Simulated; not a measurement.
```
How Nb(100) screens a field
1.0
     3.30000    0.00000    0.00000
     0.00000    3.30000    0.00000
     0.00000    0.00000   31.20000
Nb
9
Direct
  0.00000 0.00000 0.28846
  0.50000 0.50000 0.34135
  0.00000 0.00000 0.39423
  0.50000 0.50000 0.44712
  0.00000 0.00000 0.50000
  0.50000 0.50000 0.55288
  0.00000 0.00000 0.60577
  0.50000 0.50000 0.65865
  0.00000 0.00000 0.71154
# method: plane-wave DFT, r2SCAN, built-in PAW (and 1 further level or step)
# program: unnamed code
# settings of one run: cutoff 500 eV, 16×16×1 k-mesh, Fermi-Dirac occupations, smearing width 0.1 eV, metal Nb, face 100, 9 layers
# cost: 10 runs, 9.8 min in all on 4 threads of Intel Xeon Platinum 8488C (Sapphire Rapids), shared host (the runs of this entry)
# notes: The program’s warnings: xc potential rough in thin density. The atoms are held at bulk positions with the tabulated experimental lattice constant.
# work function: 3.72 eV
# image plane, upper face: 2.43 Å
# induced electrons on the upper face over ε₀E: -0.999
# equivalent conductor thickness p/(ε₀AE): 18.1 Å
# inner field over outer field: 3.3e-5
```

[Logs are printed without paths, hosts, clocks, repeated set-up lines and the standing remarks that a program may print on its own settings, such as how far it seeks lower states.]

[Hosts, paths, dates, database ids (printed as entryN), source tags and the programs' standing remarks are cut or masked in the printed files.]

[Maps of the electrostatic potential energy from the program leave out the sawtooth potential of an applied field or a dipole correction, so their vacuum need not be flat; planar profiles and work functions include it.]
